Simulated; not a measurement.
# alpha-Al2Se3 ferroelectric layer bilayer, AB: dipole of the cell against applied field, fitted and tested on a withheld row

System: alpha-Al2Se3 ferroelectric layer bilayer, AB, 6 Se and 4 Al in the cell. Cell as run: a = 3.740, b = 3.740, c = 33.729 Å, angles 90.0, 90.0, 120.0°, 10 atoms. From the study “Alpha-Al2Se3 ferroelectric layer bilayer (AB) in a perpendicular field”.

Method: plane-wave DFT, PBE-D3(BJ), built-in PAW; response to a field along the normal, atoms held. The program's warnings: vacuum below Fermi and xc potential rough in thin density. Semilocal functionals give gaps that are too small, and excitons are not included. Spin-orbit coupling is left out.

Computed values, one withheld:

```csv
applied field (V/Å),dipole of the cell (e·Å)
-0.1,-0.3387
0,-0.2216
0.1,?
0.2,0.0147
0.3,0.1334
```

**Question.** Choose a law, fit it, and give the withheld dipole of the cell (applied field = 0.1 V/Å).

**Law.** In a weak field the induced dipole is proportional to the field, so the points should lie on a straight line whose intercept is the permanent dipole. In symbols, p = c0 + c1 F, with dipole of the cell in e·Å.

**Fit.** Least squares on 4 rows: the means are 0.1 for F and -0.10305 for the value; the sums about the means are Sxx = 0.1 and Sxy = 0.11805. So c1 = Sxy/Sxx = 1.1805 and c0 = -0.10305 − c1 × 0.1 = -0.2211.

```csv
applied field (V/Å),computed,fit,computed − fit
-0.1,-0.3387,-0.33915,0.00045
0,-0.2216,-0.22110,-0.00050
0.2,0.0147,0.01500,-0.00030
0.3,0.1334,0.13305,0.00035
```

The slope, 1.18 e Å²/V, is the response of the cell; times 14.40 eV Å it is a polarisability volume α of 17 Å³. Over the cell's area of 12.11 Å², 4πα/A = 17.6 Å, which in a slab model is d (1 − 1/ε).

**Prediction.** At applied field = 0.1 V/Å the law predicts -0.10305 e·Å. The computed value is -0.1036 e·Å, 0.00055 below the prediction (0.5 % of it). The row lies between fitted rows, so this is an interpolation. The miss is 1.3 times the rms residual of the fit, 0.00041.

Measured cost of this study's runs, whether or not they are used above (PBE-D3(BJ), Al2Se3, 10 atoms, k-mesh 12×12×1, cutoff 420 eV), all on 4 threads of AMD EPYC (Zen 3), shared host:

| run | runs | wall time |
| --- | --- | --- |
| SCF, bands and DOS | 1 | 72 s |
| SCF and bands | 4 | 71 to 79 s each |

[Logs are printed without paths, hosts, clocks, repeated set-up lines and the standing remarks that a program may print on its own settings, such as how far it seeks lower states.]

[Hosts, paths, dates, database ids (printed as entryN), source tags and the programs' standing remarks are cut or masked in the printed files.]

[Maps of the electrostatic potential energy from the program leave out the sawtooth potential of an applied field or a dipole correction, so their vacuum need not be flat; planar profiles and work functions include it.]
